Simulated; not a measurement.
# linear Pt chain: one chain at several levels of theory, part 2 of 3

How many channels does the linear Pt chain carry, and how sure is the answer?

DFT PBE, plane waves, PAW; relaxation of a chain's period (the session's first sound run).

So far. Step 2 (Relaxing the period, level PBE, cutoff 420 eV): The cell's length comes to 2.352 Å with no moment.

### Step 3. The wire at its relaxed period, level PBE, cutoff 420 eV

This step: DFT PBE, plane waves, PAW; channels and complex bands of a perfect chain.

At the relaxed period the Bloch states of the perfect chain are found at each energy: those that move forward count the open channels, and those that decay describe how a disturbance dies away inside the wire itself. An energy step of 0.035 eV is under the 0.039 eV that the program asks for its thermal average at 300 K.

Contents of input.yaml:

```yaml
crystal:
  lattice:
    - [7.5, 0.0, 0.0]
    - [0.0, 7.5, 0.0]
    - [0.0, 0.0, 2.3515161846]
  atoms:
    - { symbol: Pt, position: [0.5, 0.5, 0.0] }
kpoints:
  mp_grid: { grid: [1, 1, 35] }
  band_path: { path: ["Γ", Z], npoints: 60 }
scf:
  occupations: { method: fermi_dirac, width: 0.05 }
hamiltonian:
  xc: pbe
output:
  transmission:
    e_range: [-2, 2]
    de: 0.035
    kmesh: [1, 1]
    reduced_basis: true
    leads: [[0, 0]]
  dos: { projected: true, e_range: [-6, 4] }
  write_potential: true
  write_density: true
  volumetric_format: npy
  elf: true
```

Run with:

```console
dft run input.yaml --threads 4 --pin off --max-ram 8192MiB --backend cpu --events-out ev --progress --plain --runs-dir out
```

Numbers of over 12 decimals in the logs are rounded to 6 here.

The log of the run:

```text
[...]
Crystal: 1 atoms, lattice volume = 132.273 Å³
Basis set: ecut = 420 eV, 2583 PW (Γ)
Bands: 13, of which v1, the nominal top of the filled ones, is band 9 counted from 1 (8 counted from 0)
Symmetry: 16 space group operations
[...]
k-points: 18 of 35
[...]
SCF iter   1: F=—  HF=-12520.418132 eV  |F-HF|=—  |Δ(HF+E_count)|=         —  Δρ=6.11e-3  dr2=2.49e-2  ethr=1.77e-3  ⟨swp⟩=5.9  Hψ=1342  notcnv=0
[...]
SCF iter   6: F=-12520.422382 eV  HF=-12520.422382 eV  |F-HF|=4.77e-9  |Δ(HF+E_count)|=   2.02e-7  Δρ=2.83e-6  dr2=1.14e-8  ethr=5.56e-10  ⟨swp⟩=3.6  Hψ=888  notcnv=0
SCF 1 converged in 6 iterations: F = -12520.422382 eV  dr2 = 1.14e-8
[...]
NSCF: frozen V_eff on 61 k-points
transmission: 3 of 18 steps passed
transmission: 6 of 18 steps passed
[...]
transmission: 18 of 18 steps passed
WARN: The output density's exchange-correlation potential varies sharply where the density is thin. Do not read a vacuum level from v_tot or v_xc, or from such a field of the output density. On a cell that repeats whose density bears no net charge and no dipole along the vacuum's axis use v_es (v_loc + v_h of the components); under efield.dipole_correction with no amplitude use v_es + v_field, which holds any externa [...]
SCF converged after 6 iterations
Free energy (F): -12520.422382 eV
[...]
Internal energy: -12520.413463 eV  (E = F + TS)
E sigma→0 (E₀):  -12520.417922 eV
Entropy (-TS):   -0.008919 eV (-8.919 meV/atom)
Fermi energy:    -2.840839 eV
[...]
--- Band table (eV; the first three rows and the last of 18) ---
  k-point 0: bands = [... 5 lower, -4.5981, -4.4214, -4.4169, -1.9182, -1.9182, 0.7722, 0.7722, 2.7580]
  k-point 1: bands = [... 5 lower, -4.5822, -4.4132, -4.4087, -2.0100, -2.0100, 0.8471, 0.8471, 2.7793]
  k-point 2: bands = [... 5 lower, -4.5347, -4.3887, -4.3844, -2.2584, -2.2584, 1.0470, 1.0470, 2.8434]
  k-point 17: bands = [... 5 lower, -6.9698, -3.2877, -3.2868, -2.4869, 2.2821, 6.5240, 7.5659, 7.5659]
--- Transmission ---
  basis      : 497 plane waves across, 3 finite elements along
  points     : 1, standing for a mesh of 1 x 1
  filling    : by the input's occupations and mesh, since the crystals that have channels conduct as metals do. If one of these is a semiconductor, that mesh has misplaced its level
  energies   : 115 from -2.000000 to 1.990000 eV about the Fermi level, 0.035000 eV apart; the leads are filled to 0.000000 eV, and channels, transmission and decay are at -0.005000 eV
  crystal 0  : Pt1, at the sites [0, 0], period 2.3515 Å: whole cells are its period
    offset         : up to 0.0000 Å between an atom of the period and one for which it stands
    filled         : 24.9 meV under the level at which it is neutral
    channels       : 4.000000e0 a spin
    conductance    : 5.5098e14 S/m² at 300 K; may be off by some 0.0 % by where its bands' edges are placed, 0.0 % from the distance to neutral
```

The job ended after 7.7 s (4 threads of Arm Neoverse V2, shared host; peak memory 0.42 GiB).

Reading the cycles: dr2 is the Hartree energy of the density residual (eV), the measure of convergence; HF is the Harris–Foulkes estimate of the energy, which meets the free energy F at convergence.

This step gave:

```yaml
energy_at_zero_smearing: -12520.4179 eV
channels_at_the_energy_nearest_the_fermi_level_one_spin: 4
conductance_of_the_lead_as_this_run_defines_it: 4.000 G₀
band_gap: 0 eV
```

Open channels of the lead, one spin against energy, zero at the Fermi level:

```csv
energy (eV),"open channels of the lead, one spin"
-2.000,3
-1.895,3
-1.790,3
-1.685,4
-1.615,4
-1.510,6
-1.405,6
-1.300,6
-1.195,6
-1.090,6
-0.985,6
-0.915,6
-0.810,6
-0.705,6
-0.600,6
-0.495,6
-0.390,4
-0.285,4
-0.215,4
-0.110,4
-0.005,4
0.100,4
0.205,4
0.310,4
0.415,3
0.485,3
0.590,3
0.695,3
0.800,3
0.905,3
1.010,1
1.115,1
1.185,1
1.290,1
1.395,1
1.500,1
1.605,1
1.710,1
1.815,1
1.885,1
```

The slowest values at each energy, most degenerate partners merged, listed up to 1.5 1/Å. The Im kz of the slowest decaying states by energy, zero at the Fermi level:

```csv
energy (eV),decay 1 (Å⁻¹),decay 2 (Å⁻¹),decay 3 (Å⁻¹),decay 4 (Å⁻¹)
-2.000,0.297,0.522,0.526,1.42
-1.790,0.109,0.377,0.381,1.40
-1.615,0.155,0.166,1.39,1.40
-1.405,1.37,1.38,-,-
-1.195,1.35,1.35,-,-
-0.985,1.33,1.33,1.48,-
-0.810,1.31,1.32,1.47,-
-0.600,1.29,1.29,1.45,-
-0.390,0.173,0.174,1.27,1.27
-0.215,0.347,0.347,1.25,1.25
-0.005,0.465,0.465,1.23,1.23
0.205,0.549,0.549,1.21,1.21
0.415,0.0992,0.614,0.614,1.18
0.590,0.204,0.659,0.659,1.16
0.800,0.279,0.705,0.705,1.14
1.010,0.0724,0.335,0.745,0.745
1.185,0.122,0.373,0.773,0.773
1.395,0.157,0.412,0.804,0.804
1.605,0.180,0.445,0.831,0.831
1.815,0.196,0.473,0.856,0.856
```

The electronic bands at the labelled points (eV, zero at the Fermi level):

```csv
point,band 6,band 7,band 8,band 9,band 10,band 11,band 12,band 13
Γ,-1.76,-1.58,-1.58,0.92,0.92,3.61,3.61,5.60
halfway,-2.25,-2.25,-1.04,-1.04,-0.55,6.36,6.36,7.24
Z,-4.14,-0.44,-0.44,0.36,5.19,9.30,10.46,10.46
```

The electronic bands as a text plot (rows in eV, shown from -6.9 to 5.6 only):

```
    5.3 |                  ****                                **
    4.8 |              ****                                 ***
    4.3 |        ******                                   **
    3.8 |********                                       **
    3.3 |                                             **
    2.7 |                                           **
    2.2 |                                          *
    1.7 |                                        **
    1.2 |*                                     **
    0.7 | *******                           ***
    0.1 |        *****                   ***        *************
   -0.4 |             ***           *****       *****************
   -0.9 |                **************************
   -1.4 |************************         **
   -2.0 |*******                 ****  ***
   -2.5 |                            ****
   -3.0 |                           *    *****
   -3.5 |                         **          *******
   -4.0 |                      ***                   ************
   -4.6 |                   ***
   -5.1 |                 **
   -5.6 |              ***
   -6.1 |          ****
   -6.6 |**********
         Γ                                                      Z
```

Electrostatic potential energy in the ca plane at fractional y = 0.500, with atoms of Pt within 0.2 Å of it. With pseudopotentials it is smooth inside the atoms' cores, unlike the true potential.

Ten even steps from '_' (-77 eV) to '@' (3 eV), each cell a mean:
```
@@@@@@@@@@@@@@@@@@@@@@@@
@@@@@@@@@@@@@@@@@@@@@@@@
@@@@@@@@@@@@@@@@@@@@@@@@
@@@@@@@@@@@@@@@@@@@@@@@@
@@@@@@@@@@@@@@@@@@@@@@@@
@@@@@@@@@@@@@@@@@@@@@@@@
@@@@@@@@@@@@@@@@@@@@@@@@
@@@@@@@@@@@@@@@@@@@@@@@@
####%%%%@@@@@@@@@@%%%%##
----==**%%%%@@%%%%**==--
____..--++##%%##++--..__
______..==##%%##==..____
______::++##%%##++::____
..::--++##%%%%%%##++--::
****##%%%%@@@@@@%%%%##**
@@@@@@@@@@@@@@@@@@@@@@@@
@@@@@@@@@@@@@@@@@@@@@@@@
@@@@@@@@@@@@@@@@@@@@@@@@
@@@@@@@@@@@@@@@@@@@@@@@@
@@@@@@@@@@@@@@@@@@@@@@@@
@@@@@@@@@@@@@@@@@@@@@@@@
@@@@@@@@@@@@@@@@@@@@@@@@
@@@@@@@@@@@@@@@@@@@@@@@@
@@@@@@@@@@@@@@@@@@@@@@@@
```
Columns run along c (2.4 Å; values clipped at the 3rd and 97th percentile), rows up along a (7.5 Å). Atoms in or near the plane, at fractional coordinates: Pt at (0.00, 0.50).

Valence density in the ca plane at fractional y = 0.500, with atoms of Pt within 0.2 Å of it. It is the smooth field of the valence electrons, not physical close to the nuclei.

Ten steps, logarithmic in the rise over the least value, from '0' (0 e/Å³) to '9' (12 e/Å³), each cell a mean:
```
000000000000
000000000000
000000000000
000000000000
000000000000
000000000000
100000000000
222111111122
444322222344
776543334567
998754445789
999864446899
998764446789
887643334678
554432223445
332211111223
111100000111
000000000000
000000000000
000000000000
000000000000
000000000000
000000000000
000000000000
```
Columns run along c (2.4 Å), rows up along a (7.5 Å). Atoms in or near the plane, at fractional coordinates: Pt at (0.00, 0.50).

ELF in the ca plane at fractional y = 0.500, with atoms of Pt within 0.2 Å of it. It is the smooth field of the valence electrons, not physical close to the nuclei.

Ten even steps from '0' (0.00) to '9' (0.69), each cell a mean:
```
000000000000
000000000000
000000000000
000000000000
111100000111
222211111222
333322222333
444333333344
655444444455
887544444578
999754445799
999864446899
999854445899
987644444678
765444444456
544433333444
443332223334
332221112223
221111111112
110000000001
000000000000
000000000000
000000000000
000000000000
```
Columns run along c (2.4 Å), rows up along a (7.5 Å). Atoms in or near the plane, at fractional coordinates: Pt at (0.00, 0.50).

By hand: the program gives 5.5098 × 10^14 S/m² over the cell's cross-section of 56.25 Å² = 5.625 × 10^-19 m², so one cell conducts 3.099 × 10^-4 S. Divided by G0 = 2e²/h = 7.748 × 10^-5 S this is 4.00 G0, a resistance of 3.23 kΩ.

At the computed energy nearest the Fermi level there are 4 channels a spin, and the thermal average gives 4.00 G₀.

### Step 4. Relaxation of atoms and period

This step: DFT RPBE, plane waves, PAW; relaxation of a chain's period.

The relaxation is repeated under another functional. RPBE strengthens the exchange enhancement and tends to longer, weaker bonds than PBE.

Contents of input.yaml:

```yaml
crystal:
  lattice:
    - [7.5, 0.0, 0.0]
    - [0.0, 7.5, 0.0]
    - [0.0, 0.0, 2.5296]
  atoms:
    - { symbol: Pt, position: [0.5, 0.5, 0.0], spin: 0.6 }
magnetization:
  spin_polarized: true
kpoints:
  mp_grid: { grid: [1, 1, 32] }
scf:
  occupations: { method: fermi_dirac, width: 0.05 }
hamiltonian:
  xc: rpbe
relax:
  cell: { fix: [a, b, alpha, beta, gamma] }
  max_steps: 60
```

The log of the run:

```text
[...]
Crystal: 1 atoms, lattice volume = 142.290 Å³
Basis set: ecut = 420 eV, 2777 PW (Γ), exchange–correlation on 108×108×36 points (8 copies of the dense FFT grid, shifted against one another)
Bands: 14, of which v1, the nominal top of the filled ones, is band 9 counted from 1 (8 counted from 0)
Symmetry: 16 space group operations
[...]
-0.113182       0.000000       0.000000
        0.000000      -0.113182       0.000000
        0.000000       0.000000      -0.002753
  P = ⅓ Tr σ = -0.0764 GPa (-0.764 kbar)
--- Relaxed structure (5 steps of the walk, 5 accepted, 1 SCFs on fresh bases) ---
[...]
cell:  # Å, volume = 133.1694 Å³
    - [7.5, 0.0, 0.0]
    - [0.0, 7.5, 0.0]
    - [0.0, 0.0, 2.367457]
  atoms:
    - { symbol: Pt, position: [0.5, 0.5, 0.0] }
[key lines of the parts left out:]
SCF converged after 7 iterations
Magnetization: 0.0000 μB (9.0000 up, 9.0000 down)
Free energy (F): -12534.537439 eV
Fermi energy:    -2.738840 eV
```

Run time: 7.7 s. Hardware: 4 threads; peak memory 0.41 GiB; 27 s of CPU time.

The steps of the relaxation:

```csv
step,energy less that of the first step (eV),largest force component (eV/Å),pressure (GPa),volume (Å³)
1,0.0000,0.0000,-1.70,142.29
2,-0.1507,0.0000,-0.62,135.35
3,-0.1582,0.0000,0.30,131.88
4,-0.1624,0.0000,-0.11,133.30
5,-0.1625,0.0000,-0.08,133.17
6*,-0.1612,0.0000,-0.08,133.17
```

Relaxation steps marked * repeat the geometry before them on a plane-wave basis chosen anew for their cell, so energy and pressure can jump there.

```csv
cell as run,before,after,change
c (Å),2.530,2.367,-6.4 %
```

Final coordinates:

```cif
data_structure
_symmetry_space_group_name_H-M 'P 1'
_symmetry_Int_Tables_number 1
_cell_length_a 7.5000
_cell_length_b 7.5000
_cell_length_c 2.3675
_cell_angle_alpha 90.000
_cell_angle_beta 90.000
_cell_angle_gamma 90.000
_cell_volume 133.17
loop_
_atom_site_label
_atom_site_type_symbol
_atom_site_fract_x
_atom_site_fract_y
_atom_site_fract_z
_atom_site_occupancy
Pt1 Pt 0.50000 0.50000 0.00000 1
```

The cell's length comes to 2.367 Å, +0.7 % against the first run, with no moment.

The cell shrank by 6.4 % in its periodic edges.

### Step 5. Bands of the perfect wire, level RPBE, cutoff 420 eV

This step: DFT RPBE, plane waves, PAW; channels and complex bands of a perfect chain.

The channels are counted again under RPBE, at the period that it gave.

Contents of input.yaml:

```yaml
crystal:
  lattice:
    - [7.5, 0.0, 0.0]
    - [0.0, 7.5, 0.0]
    - [0.0, 0.0, 2.3674568528]
  atoms:
    - { symbol: Pt, position: [0.5, 0.5, 0.0] }
kpoints:
  mp_grid: { grid: [1, 1, 34] }
  band_path: { path: ["Γ", Z], npoints: 60 }
scf:
  occupations: { method: fermi_dirac, width: 0.05 }
hamiltonian:
  xc: rpbe
output:
  transmission:
    e_range: [-2, 2]
    de: 0.035
    kmesh: [1, 1]
    reduced_basis: true
    leads: [[0, 0]]
  dos: { projected: true, e_range: [-6, 4] }
```

The log of the run:

```text
[...]
Crystal: 1 atoms, lattice volume = 133.169 Å³
Basis set: ecut = 420 eV, 2583 PW (Γ)
Bands: 13, of which v1, the nominal top of the filled ones, is band 9 counted from 1 (8 counted from 0)
Symmetry: 16 space group operations
[...]
k-points: 18 of 34
[...]
k-point 17: bands = [... 5 lower, -6.7771, -3.2066, -3.2058, -2.4130, 2.3995, 6.3546, 7.6243, 7.6243]
--- Transmission ---
  basis      : 497 plane waves across, 3 finite elements along
  points     : 1, standing for a mesh of 1 x 1
[...]
crystal 0  : Pt1, at the sites [0, 0], period 2.3675 Å: whole cells are its period
[...]
filled         : 15.8 meV over the level at which it is neutral
    channels       : 4.000000e0 a spin
[...]
[key lines of the parts left out:]
SCF converged after 7 iterations
Free energy (F): -12534.537273 eV
Fermi energy:    -2.716807 eV
```

It took 7.8 s on 4 threads; peak memory 0.42 GiB.

At the computed energy nearest the Fermi level there are 4 channels a spin, and the thermal average gives 4.00 G₀.

### Step 6. Relaxing the period, cutoff 500 eV

This step: DFT r2SCAN, plane waves, PAW; relaxation of a chain's period.

The relaxation is repeated under another functional. r2SCAN also reads the kinetic-energy density; it often gives larger moments and wider gaps than PBE, at a higher cost. Against the first PBE run of this kind, the cutoff is 500 eV against 420.

Contents of input.yaml:

```yaml
crystal:
  lattice:
    - [7.5, 0.0, 0.0]
    - [0.0, 7.5, 0.0]
    - [0.0, 0.0, 2.5296]
  atoms:
    - { symbol: Pt, position: [0.5, 0.5, 0.0], spin: 0.6 }
magnetization:
  spin_polarized: true
kpoints:
  mp_grid: { grid: [1, 1, 32] }
scf:
  occupations: { method: fermi_dirac, width: 0.05 }
hamiltonian:
  xc: r2scan
relax:
  cell: { fix: [a, b, alpha, beta, gamma] }
  max_steps: 60
```

The log of the run:

```text
[...]
Crystal: 1 atoms, lattice volume = 142.290 Å³
Basis set: ecut = 500 eV, 3649 PW (Γ), exchange–correlation on 240×240×80 points (64 copies of the dense FFT grid, shifted against one another)
Bands: 14, of which v1, the nominal top of the filled ones, is band 9 counted from 1 (8 counted from 0)
Symmetry: 16 space group operations
[...]
-0.093341       0.000000       0.000000
        0.000000      -0.093341       0.000000
        0.000000       0.000000      -0.017204
  P = ⅓ Tr σ = -0.0680 GPa (-0.680 kbar)
--- Relaxed structure (5 steps of the walk, 5 accepted, 1 SCFs on fresh bases) ---
[...]
cell:  # Å, volume = 130.7462 Å³
    - [7.5, 0.0, 0.0]
    - [0.0, 7.5, 0.0]
    - [0.0, 0.0, 2.324378]
  atoms:
    - { symbol: Pt, position: [0.5, 0.5, 0.0] }
[key lines of the parts left out:]
SCF converged after 11 iterations
Magnetization: -0.0000 μB (9.0000 up, 9.0000 down)
Free energy (F): -12533.871017 eV
Fermi energy:    -2.913646 eV
```

It took 29 s on 4 threads; peak memory 0.73 GiB; 1.8 min of CPU time.

Relaxation path:

```csv
step,energy less that of the first step (eV),largest force component (eV/Å),pressure (GPa),volume (Å³)
1,0.0000,0.0000,-2.23,142.29
2,-0.2286,0.0000,-1.29,135.35
3,-0.2686,0.0000,0.79,128.42
4,-0.2853,0.0000,-0.23,131.25
5,-0.2862,0.0000,-0.07,130.75
6*,-0.2854,0.0000,-0.07,130.75
```

Relaxation steps marked * repeat the geometry before them on a plane-wave basis chosen anew for their cell, so energy and pressure can jump there.

```csv
cell as run,before,after,change
c (Å),2.530,2.324,-8.1 %
```

The relaxed structure:

```
Pt
1.0
     7.50000    0.00000    0.00000
     0.00000    7.50000    0.00000
     0.00000    0.00000    2.32438
Pt
1
Direct
  0.50000 0.50000 0.00000
```

The cell's length comes to 2.324 Å, -1.2 % against the first run, with no moment.

The cell shrank by 8.1 % in its periodic edges.

### Step 7. The wire at its relaxed period, level r2SCAN, cutoff 500 eV

This step: DFT r2SCAN, plane waves, PAW; channels and complex bands of a perfect chain.

The channels are counted again under r2SCAN, at the period that it gave. Its window is narrower, to save time.

Contents of input.yaml:

```yaml
crystal:
  lattice:
    - [7.5, 0.0, 0.0]
    - [0.0, 7.5, 0.0]
    - [0.0, 0.0, 2.3243777246]
  atoms:
    - { symbol: Pt, position: [0.5, 0.5, 0.0] }
kpoints:
  mp_grid: { grid: [1, 1, 35] }
  band_path: { path: ["Γ", Z], npoints: 60 }
scf:
  occupations: { method: fermi_dirac, width: 0.05 }
hamiltonian:
  xc: r2scan
output:
  transmission:
    e_range: [-0.7, 0.7]
    de: 0.035
    kmesh: [1, 1]
    reduced_basis: true
    leads: [[0, 0]]
  dos: { projected: true, e_range: [-6, 4] }
```

The log of the run:

```text
[...]
Crystal: 1 atoms, lattice volume = 130.746 Å³
Basis set: ecut = 500 eV, 3337 PW (Γ), exchange–correlation on 240×240×72 points (64 copies of the dense FFT grid, shifted against one another)
Bands: 13, of which v1, the nominal top of the filled ones, is band 9 counted from 1 (8 counted from 0)
Symmetry: 16 space group operations
[...]
k-points: 18 of 35
[...]
k-point 17: bands = [... 5 lower, -7.4086, -3.4940, -3.4937, -2.5868, 2.6387, 7.2201, 8.1449, 8.1449]
--- Transmission ---
  basis      : 593 plane waves across, 4 finite elements along
  points     : 1, standing for a mesh of 1 x 1
[...]
crystal 0  : Pt1, at the sites [0, 0], period 2.3244 Å: whole cells are its period
[...]
filled         : 43.6 meV under the level at which it is neutral
    channels       : 4.000000e0 a spin
[...]
[key lines of the parts left out:]
SCF converged after 6 iterations
Free energy (F): -12533.870294 eV
Fermi energy:    -2.943053 eV
```

It took 9.9 s on 4 threads; peak memory 0.73 GiB.

The open channels of the lead, one spin by energy, zero at the Fermi level:

```csv
energy (eV),"open channels of the lead, one spin"
-0.700,6
-0.665,6
-0.630,6
-0.595,6
-0.560,6
-0.525,4
-0.490,4
-0.420,4
-0.385,4
-0.350,4
-0.315,4
-0.280,4
-0.245,4
-0.210,4
-0.175,4
-0.140,4
-0.105,4
-0.070,4
-0.035,4
0.000,4
0.035,4
0.070,4
0.105,4
0.140,4
0.175,4
0.210,4
0.245,4
0.280,4
0.315,4
0.350,4
0.385,3
0.420,3
0.490,3
0.525,3
0.560,3
0.595,3
0.630,3
0.665,3
0.700,3
```

At the computed energy nearest the Fermi level there are 4 channels a spin, and the thermal average gives 4.00 G₀.

(Part 2 of 3 ends here.)

[Logs are printed without paths, hosts, clocks, repeated set-up lines and the standing remarks that a program may print on its own settings, such as how far it seeks lower states.]

[Hosts, paths, dates, database ids (printed as entryN), source tags and the programs' standing remarks are cut or masked in the printed files.]
